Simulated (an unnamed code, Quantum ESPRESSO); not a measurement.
# K(110), 5 layers, one monolayer of Si on longbridge sites: vacuum level and surface dipole, part 2 of 7

Aim: the work function of each face of K(110), 5 layers, one monolayer of Si on longbridge sites, and how it moves with functional, pseudopotentials and boundary condition.

Quantum ESPRESSO 7.5; plane-wave DFT, PBE, GBRV ultrasoft pseudopotentials; geometry and cross-check by the unnamed code with PAW datasets.

So far. Step 2 (Relaxation with the unnamed code):  Held were the atoms numbered 1, 2 and 3; the forces quoted are those on the free ones.

**3. SCF with pw.x**

The two faces differ, so the slab has a dipole. tefield with eamp = 0 and dipfield cancel the false field of the periodic images; the ramp (emaxpos, eopreg) must lie in the vacuum. pw.x drops all symmetry for this, which costs k-points.

Level of this step: plane-wave DFT, PBE, GBRV ultrasoft pseudopotentials (Quantum ESPRESSO 7.5).

File scf.in:

```
&control
  prefix = 'scf'
  outdir = './out'
  pseudo_dir = './pseudo'
  calculation = 'scf'
  tprnfor = .true.
  tefield = .true.
  dipfield = .true.
/
&system
  ibrav = 0
  nat = 6
  ntyp = 2
  ecutwfc = 40
  ecutrho = 200
  occupations = 'smearing'
  smearing = 'mv'
  degauss = 0.02
  edir = 3
  emaxpos = 0.97
  eopreg = 0.04
  eamp = 0.0
/
&electrons
  conv_thr = 1e-07
  mixing_beta = 0.4
  electron_maxstep = 120
  mixing_mode = 'local-TF'
/
ATOMIC_SPECIES
  K   39.0983  k_pbe_v1.4.uspp.F.UPF
  Si  28.0850  si_pbe_v1.uspp.F.UPF
CELL_PARAMETERS angstrom
  3.69816846560000 -2.61500000000000 0.00000000000000
  3.69816846560000 2.61500000000000 0.00000000000000
  0.00000000000000 0.00000000000000 33.79267386240000
ATOMIC_POSITIONS crystal
  K   0.000000000000 0.000000000000 0.245615367200
  K   0.500000000000 0.500000000000 0.355052355900
  K   0.000000000000 0.000000000000 0.464489344500
  K   0.500000000000 0.500000000000 0.575335996806
  K   -0.000000000000 -0.000000000000 0.681989282534
  Si  0.500000000000 0.500000000000 0.736297600638
K_POINTS automatic
  6 6 1 0 0 0
```

Started as:

```console
> OMP_NUM_THREADS=1 mpirun -n 4 pw.x -nk 2 -in scf.in > scf.out
```

What it wrote:

```text
Program PWSCF v.7.5 starts
[citation notice left out]

     Parallel version (MPI & OpenMP), running on       4 processor cores
     Number of MPI processes:                 4
     Threads/MPI process:                     1

     MPI processes distributed on     1 nodes
[...]
Current dimensions of program PWSCF are:
     Max number of different atomic species (ntypx) = 10
     Max number of k-points (npk) =  40000
     Max angular momentum in pseudopotentials (lmaxx) =  4
     Presently no symmetry can be used with electric field

     K-points division:     npool     =       2
     R & G space division:  proc/nbgrp/npool/nimage =       2
     Subspace diagonalization in iterative solution of the eigenvalue problem:
     a serial algorithm will be used

     Parallelization info
     --------------------
     sticks:   dense  smooth     PW     G-vecs:    dense   smooth      PW
     Min         552     437    130               105412    75297   12042
     Max         553     438    131               105431    75314   12053
     Sum        1105     875    261               210843   150611   24095

     Using Slab Decomposition

     bravais-lattice index     =            0
     lattice parameter (alat)  =       8.5592  a.u.
     unit-cell volume          =    4410.7002 (a.u.)^3
     number of atoms/cell      =            6
     number of atomic types    =            2
     number of electrons       =        49.00
     number of Kohn-Sham states=           30
     kinetic-energy cutoff     =      40.0000  Ry
     charge density cutoff     =     200.0000  Ry
     scf convergence threshold =      1.0E-07
     mixing beta               =       0.4000
     number of iterations used =            8  local-TF  mixing
     Exchange-correlation= SLA  PW   PBE  PBE
                           (   1   4   3   4   0   0   0)

     celldm(1)=   8.559161  celldm(2)=   0.000000  celldm(3)=   0.000000
     celldm(4)=   0.000000  celldm(5)=   0.000000  celldm(6)=   0.000000

     crystal axes: (cart. coord. in units of alat)
               a(1) = (   0.816497  -0.577350   0.000000 )
               a(2) = (   0.816497   0.577350   0.000000 )
               a(3) = (   0.000000   0.000000   7.460883 )

     reciprocal axes: (cart. coord. in units 2 pi/alat)
               b(1) = (  0.612372 -0.866025  0.000000 )
               b(2) = (  0.612372  0.866025 -0.000000 )
               b(3) = ( -0.000000  0.000000  0.134032 )

     PseudoPot. # 1 for K  read from file:
     ./pseudo/k_pbe_v1.4.uspp.F.UPF
     Pseudo is Ultrasoft + core correction, Zval =  9.0
     Generated by new atomic code, or converted to UPF format
     Using radial grid of  841 points,  6 beta functions with:
                l(1) =   0
                l(2) =   0
                l(3) =   1
                l(4) =   1
                l(5) =   2
                l(6) =   2
     Q(r) pseudized with  6 coefficients,  rinner =    1.500   1.500   1.500
                                                       1.500   1.500

     PseudoPot. # 2 for Si read from file:
     ./pseudo/si_pbe_v1.uspp.F.UPF
     Pseudo is Ultrasoft + core correction, Zval =  4.0
     Generated by new atomic code, or converted to UPF format
     Using radial grid of  899 points,  6 beta functions with:
                l(1) =   0
                l(2) =   0
                l(3) =   1
                l(4) =   1
                l(5) =   2
                l(6) =   2
     Q(r) pseudized with  8 coefficients,  rinner =    0.900   0.900   0.900
                                                       0.900   0.900

     atomic species   valence    mass     pseudopotential
     K                 9.00    39.09830     K ( 1.00)
     Si                4.00    28.08500     Si( 1.00)

     No symmetry found

   Cartesian axes

     site n.     atom                  positions (alat units)
         1        K      tau(   1) = (   0.0000000   0.0000000   1.8325075  )
         2        K      tau(   2) = (   0.8164966   0.0000000   2.6490041  )
         3        K      tau(   3) = (   0.0000000   0.0000000   3.4655007  )
         4        K      tau(   4) = (   0.8164966   0.0000000   4.2925146  )
         5        K      tau(   5) = (   0.0000000   0.0000000   5.0882423  )
         6        Si     tau(   6) = (   0.8164966   0.0000000   5.4934303  )

     number of k points=    20  Marzari-Vanderbilt smearing, width (Ry)=  0.0200
                       cart. coord. in units 2pi/alat
        k(    1) = (   0.0000000   0.0000000   0.0000000), wk =   0.0555556
        k(    2) = (   0.1020621   0.1443376   0.0000000), wk =   0.1111111
        k(    3) = (   0.2041241   0.2886751   0.0000000), wk =   0.1111111
        k(    4) = (  -0.3061862  -0.4330127   0.0000000), wk =   0.0555556
        k(    5) = (   0.1020621  -0.1443376   0.0000000), wk =   0.1111111
        k(    6) = (   0.2041241  -0.0000000   0.0000000), wk =   0.1111111
        k(    7) = (   0.3061862   0.1443376   0.0000000), wk =   0.1111111
        k(    8) = (  -0.2041241  -0.5773503   0.0000000), wk =   0.1111111
        k(    9) = (  -0.1020621  -0.4330127   0.0000000), wk =   0.1111111
        k(   10) = (   0.0000000  -0.2886751   0.0000000), wk =   0.1111111
[...]
k(   20) = (  -0.6123724   0.0000000   0.0000000), wk =   0.0555556

     Dense  grid:   210843 G-vectors     FFT dimensions: (  40,  40, 288)

     Smooth grid:   150611 G-vectors     FFT dimensions: (  36,  36, 270)

     Initial potential from superposition of free atoms

     starting charge      46.4822, renormalised to      49.0000

     negative rho (up, down):  4.441E-04 0.000E+00

     Adding external electric field

     Computed dipole along edir(3) :
        Dipole               -3.7484 Ry au,         -9.5274 Debye
        Dipole field         -0.0107 Ry au,

        Potential amp.        1.3094 Ry
        Total length         61.3045 bohr

     Starting wfcs are   44 randomized atomic wfcs

     Self-consistent Calculation

     iteration #  1     ecut=    40.00 Ry     beta= 0.40
     Davidson diagonalization with overlap
     ethr =  1.00E-02,  avg # of iterations = 12.0

     negative rho (up, down):  5.626E-02 0.000E+00

     Adding external electric field

     Computed dipole along edir(3) :
        Dipole               -0.1482 Ry au,         -0.3767 Debye
[...]
total energy              =    -294.44395829 Ry
     estimated scf accuracy    <       4.15236651 Ry

     iteration # 14     ecut=    40.00 Ry     beta= 0.40
[...]
negative rho (up, down):  9.529E-04 0.000E+00

[...]
Dipole                0.0757 Ry au,          0.1925 Debye
[...]
total energy              =    -294.15359524 Ry
     estimated scf accuracy    <      32.84663020 Ry

[...]
iteration # 35     ecut=    40.00 Ry     beta= 0.40
[...]
negative rho (up, down):  2.808E-04 0.000E+00

[...]
Dipole               -0.4923 Ry au,         -1.2512 Debye
[...]
total energy              =    -294.29616647 Ry
     estimated scf accuracy    <       0.00004166 Ry

     iteration # 36     ecut=    40.00 Ry     beta= 0.40
[...]
negative rho (up, down):  2.197E-04 0.000E+00

[...]
Dipole               -0.4912 Ry au,         -1.2485 Debye
[...]
total energy              =    -294.29617184 Ry
     estimated scf accuracy    <       0.00009704 Ry

     iteration # 37     ecut=    40.00 Ry     beta= 0.40
[...]
negative rho (up, down):  2.137E-04 0.000E+00

[...]
Dipole               -0.4926 Ry au,         -1.2520 Debye
[...]
total energy              =    -294.29617305 Ry
     estimated scf accuracy    <       0.00003640 Ry

     iteration # 38     ecut=    40.00 Ry     beta= 0.40
[...]
negative rho (up, down):  2.519E-04 0.000E+00

[...]
Dipole               -0.4934 Ry au,         -1.2542 Debye
[...]
total energy              =    -294.29617387 Ry
     estimated scf accuracy    <       0.00000287 Ry

     iteration # 39     ecut=    40.00 Ry     beta= 0.40
[...]
negative rho (up, down):  3.346E-04 0.000E+00

[...]
Dipole               -0.4934 Ry au,         -1.2540 Debye
[...]
total energy              =    -294.29617501 Ry
     estimated scf accuracy    <       0.00000073 Ry

     iteration # 40     ecut=    40.00 Ry     beta= 0.40
[...]
negative rho (up, down):  3.374E-04 0.000E+00

[...]
Dipole               -0.4945 Ry au,         -1.2570 Debye
[...]
total energy              =    -294.29617505 Ry
     estimated scf accuracy    <       0.00000217 Ry

     iteration # 41     ecut=    40.00 Ry     beta= 0.40
[...]
negative rho (up, down):  3.388E-04 0.000E+00

[...]
Dipole               -0.4946 Ry au,         -1.2572 Debye
[...]
total energy              =    -294.29617511 Ry
     estimated scf accuracy    <       0.00000285 Ry

     iteration # 42     ecut=    40.00 Ry     beta= 0.40
[...]
negative rho (up, down):  3.532E-04 0.000E+00

[...]
Dipole               -0.4945 Ry au,         -1.2569 Debye
[...]
End of self-consistent calculation

          k = 0.0000 0.0000 0.0000 ( 18887 PWs)   bands (ev):

   -32.7136 -32.5694 -32.5164 -32.5141 -31.3640 -16.2059 -16.1548 -16.1496
   -16.0509 -16.0260 -16.0128 -16.0056 -15.9776 -15.9700 -15.9654 -15.9595
   -15.9591 -14.8985 -14.8514 -14.8099  -7.0461  -2.4711  -2.1382  -1.6225
    -1.0966  -0.5501   0.3156   0.3899   0.9569   1.0320

          k = 0.1021 0.1443 0.0000 ( 18859 PWs)   bands (ev):

   -32.7131 -32.5688 -32.5157 -32.5137 -31.3634 -16.2041 -16.1660 -16.1523
   -16.0485 -16.0358 -16.0176 -16.0039 -15.9872 -15.9748 -15.9690 -15.9645
   -15.9623 -14.8959 -14.8623 -14.8168  -6.9620  -2.2111  -1.8877  -1.3928
    -0.8969  -0.3427  -0.0547   0.4776   0.7459   1.1468

          k = 0.2041 0.2887 0.0000 ( 18865 PWs)   bands (ev):

   -32.7119 -32.5677 -32.5141 -32.5129 -31.3621 -16.2008 -16.1928 -16.1535
   -16.0617 -16.0447 -16.0210 -16.0105 -16.0090 -15.9878 -15.9751 -15.9648
   -15.9636 -14.8936 -14.8868 -14.8253  -6.7802  -1.4719  -1.2236  -0.9655
    -0.6456  -0.3532   0.2575   0.5896   0.8651   0.9915

          k =-0.3062-0.4330 0.0000 ( 18898 PWs)   bands (ev):

   -32.7113 -32.5671 -32.5131 -32.5128 -31.3614 -16.2063 -16.1993 -16.1539
   -16.0750 -16.0448 -16.0238 -16.0202 -16.0183 -15.9832 -15.9818 -15.9642
   -15.9641 -14.9059 -14.8870 -14.8281  -6.6809  -1.3430  -0.4088  -0.3235
    -0.2825  -0.0283   0.0356   0.4544   0.5308   0.5476

          k = 0.1021-0.1443 0.0000 ( 18859 PWs)   bands (ev):

   -32.7131 -32.5688 -32.5157 -32.5137 -31.3634 -16.2041 -16.1660 -16.1523
   -16.0485 -16.0358 -16.0176 -16.0039 -15.9872 -15.9749 -15.9690 -15.9645
   -15.9623 -14.8959 -14.8623 -14.8168  -6.9620  -2.2111  -1.8877  -1.3928
    -0.8969  -0.3427  -0.0548   0.4776   0.7459   1.1468

          k = 0.2041-0.0000 0.0000 ( 18874 PWs)   bands (ev):

   -32.7126 -32.5684 -32.5153 -32.5131 -31.3629 -16.2032 -16.1657 -16.1614
   -16.0476 -16.0327 -16.0292 -16.0027 -15.9845 -15.9762 -15.9751 -15.9717
   -15.9682 -14.8950 -14.8586 -14.8275  -6.9309  -2.1251  -1.8035  -1.3173
    -0.8431  -0.2779   0.1504   0.1966   0.5264   1.2118

[...]
the Fermi energy is    -0.3708 ev

!    total energy              =    -294.29617510 Ry
     estimated scf accuracy    <       0.00000004 Ry
     smearing contrib. (-TS)   =      -0.00418064 Ry
     internal energy E=F+TS    =    -294.29199446 Ry

     The total energy is F=E-TS. E is the sum of the following terms:
     one-electron contribution =   -1019.31395627 Ry
     hartree contribution      =     509.08775933 Ry
     xc contribution           =     -48.82707754 Ry
     ewald contribution        =     264.76058338 Ry
     electric field correction =       0.00069664 Ry

     convergence has been achieved in  42 iterations

     negative rho (up, down):  3.532E-04 0.000E+00

     Forces acting on atoms (cartesian axes, Ry/au):

     atom    1 type  1   force =     0.00000790    0.00000666   -0.00037734
     atom    2 type  1   force =     0.00000124   -0.00001543    0.00000996
     atom    3 type  1   force =    -0.00001531   -0.00000167    0.00036365
     atom    4 type  1   force =     0.00000341   -0.00002330    0.00016886
     atom    5 type  1   force =     0.00000379    0.00002931    0.00011027
     atom    6 type  2   force =    -0.00000103    0.00000443   -0.00027541

     Total force =     0.000627     Total SCF correction =     0.000376
     SCF correction compared to forces is large: reduce conv_thr to get better values

[...]
=------------------------------------------------------------------------------=
   JOB DONE.
=------------------------------------------------------------------------------=
[key lines of the parts left out:]
Dipole field         -0.0014 Ry au,
```

Read from the output:

```
free energy             : -4004.1034 eV
Fermi energy            : -0.3708 eV
dipole along the normal : -0.2617 e·Å
```

The run needed 42 iterations to bring the estimated error under 1e-07 Ry; the largest force on any atom, held or free, is 0.01 eV/Å.

**4. Electrostatic potential**

The vacuum level is read from the electrostatic potential (plot_num = 11), averaged over planes.

File pot.in:

```
&inputpp
  prefix = 'scf'
  outdir = './out'
  filplot = 'pot.dat'
  plot_num = 11
/
```

Started as:

```console
> OMP_NUM_THREADS=1 mpirun -n 4 pp.x -in pot.in > pot.out
```

What it wrote:

```text
[banner, memory and clock lines left out]
Program POST-PROC v.7.5 starts

          URL

     ./out/scf.save/

     IMPORTANT: XC functional enforced from input :
     Exchange-correlation= PBE
                           (   1   4   3   4   0   0   0)
     Any further DFT definition will be discarded
     Please, verify this is what you really want

     negative rho (up, down):  3.532E-04 0.000E+00

     Adding external electric field

     Computed dipole along edir(3) :
        Dipole               -0.4945 Ry au,         -1.2569 Debye
        Dipole field         -0.0014 Ry au,

        Potential amp.        0.1727 Ry
        Total length         61.3045 bohr

     Calling punch_plot, plot_num =  11

     Adding external electric field

     Computed dipole along edir(3) :
        Dipole               -0.4945 Ry au,         -1.2569 Debye
        Dipole field         -0.0014 Ry au,

        Potential amp.        0.1727 Ry
        Total length         61.3045 bohr

     Writing data to file  pot.dat
     Message from routine chdens:
     namelist plot not found or invalid, exiting
```

Read from the output:

| Quantity | Value |
| --- | --- |
| work function of the upper face | 4.825 eV |
| slope of the potential above | 1.09e-4 eV/Å |
| upper vacuum line continued to the top atoms, over the Fermi level | 4.824 eV |
| work function of the lower face | 2.374 eV |
| slope of the potential below | -0.003284 eV/Å |
| lower vacuum line continued to the bottom atoms, over the Fermi level | 2.356 eV |

Electrostatic potential energy of an electron, with the sawtooth; zero at the Fermi level. The potential energy, planar mean by z:

z (Å), potential energy, planar mean (eV) and a bar from the least value:
```
        0       2.99 ##########################
        1       2.38 ########################
        2       2.38 ########################
        3       2.37 ########################
        4       2.36 ########################
        5       2.30 ########################
        6       2.03 #######################
        7       0.97 #####################
        8      -5.87 #####
        9      -1.08 ################
       10       1.77 #######################
       11       0.49 ####################
       12      -7.77 
       13       0.55 ####################
       14       1.77 #######################
       15      -1.11 ################
       16      -5.68 #####
       17       1.33 ######################
       18       1.57 ######################
       19      -3.90 #########
       20      -2.61 ############
       21       1.49 ######################
       22       1.10 #####################
       23      -6.62 ###
       24       0.18 ###################
       25      -2.96 ###########
       26       3.57 ###########################
       27       4.72 ##############################
       28       4.82 ##############################
       29       4.82 ##############################
       30       4.82 ##############################
       31       4.82 ##############################
       32       4.82 ##############################
       33       4.42 #############################
```

Electrostatic potential energy in the ca plane at fractional y = 0.500, with atoms of K and Si within 0.2 Å of it. With pseudopotentials it is smooth inside the atoms' cores, unlike the true potential.

Ten even steps from '0' (-43 eV) to '9' (5 eV), each cell a mean:
```
99999999999999999999999999999999999999999999
99999999988899999999999999999999999999999999
99999998888889999999999988899999999999999999
99999998765688999999998765789999999999999999
99999987400168899999998400268999999999999999
99999987200047899999997200058999999999999999
99999987300058899999997300158999999999999999
99999988632478999999998632579999999999999999
99999998877788999999999887899999999999999999
99999999888889999999999999999999999999999999
99999999999999999999999999999999999999999999
99999999999999999999999999999999999999999999
```
Columns run along c (16.0 Å, from fractional 0.47 to 0.95 of the cell; values clipped at the 3rd and 97th percentile), rows up along a (4.5 Å). Atoms in or near the plane, at fractional coordinates: K at (0.58, 0.50), Si at (0.74, 0.50).

The vacuum is flat to 3.3 meV/Å, so its level is well defined. Inside the slab the curve depends on the local part of the pseudopotentials; only the vacuum level has a meaning of its own.

(Continued in part 3 of 7.)

[Logs are printed without paths, hosts, clocks, repeated set-up lines and the standing remarks that a program may print on its own settings, such as how far it seeks lower states.]

[Hosts, paths, dates, database ids (printed as entryN), source tags and the programs' standing remarks are cut or masked in the printed files.]

[Maps of the electrostatic potential energy from the unnamed code leave out the sawtooth potential of an applied field or a dipole correction, so their vacuum need not be flat; planar profiles and work functions include it.]
